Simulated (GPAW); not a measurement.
### Geometry or basis: what sets the conductance of ethane-1,2-diamine between two Au chains

The cell holds 24 atoms: 12 Au, 2 N, 8 H and 2 C. Cell: a = 9.060 Å, b = 9.000 Å, c = 35.929 Å, α = 90.0°, β = 90.0°, γ = 90.0°. Regions: left lead, 6 atoms (6 Au); channel, 12 atoms (2 N, 8 H and 2 C); right lead, 6 atoms (6 Au). Vacuum lies along a and b. The structure is stacked along c, and the current runs across the ab planes.

```yaml
method: GPAW LCAO, PAW setups; Landauer transmission from Green's functions with principal layers (ASE), zero bias (and 2 further levels or steps)
program: GPAW 26.7.0
settings_of_one_run: DZP basis, PBE, grid spacing 0.18 Å, smearing width 0.1 eV, energies (-2, 2, 0.025) eV, broadening 0.0001 eV, 1×1×2 SCF mesh, 15 k-points along the leads, period 7.8 Å, temperature 300 K, bias (0.1, 0.2, 0.5, 1, 1.5, 2) V
cost: 7 runs, 21 min in all on 1 thread of Arm Neoverse V1, shared host (the runs of this entry)
notes: The leads kept an estimated spacing and the cell its length, so the junction may be under some tension or compression. The geometry comes from the orbital basis, which tends to overbind, and kept the symmetry of the start, so a structure of lower symmetry may lie lower. Spin-orbit coupling is left out, which matters for the heavy atoms here. Semilocal functionals put molecular levels too near the Fermi level, so such conductances usually come out too high, and chain electrodes have a sharper density of states than real ones. The currents use the zero-bias T(E) throughout, which holds only while the bias is small against the distance to the nearest feature.
conductance: 0.00893 G₀
transmission_at_the_fermi_level_mean_of_the_spins: 0.00906
```

In the dzp basis the junction conducts 0.00893 G₀ at 300 K, with T = 0.00906 a spin at the Fermi level; the szp basis reaches that conductance within 10 %. Relaxation moved atoms by up to 0.76 Å and took the conductance from 0.0395 to 0.00893 G₀, as a ratio a larger change than the step from dzp to the minimal basis.

[Logs are printed without paths, hosts, clocks, repeated set-up lines and the standing remarks that a program may print on its own settings, such as how far it seeks lower states.]

[Hosts, paths, dates, database ids (printed as entryN), source tags and the programs' standing remarks are cut or masked in the printed files.]
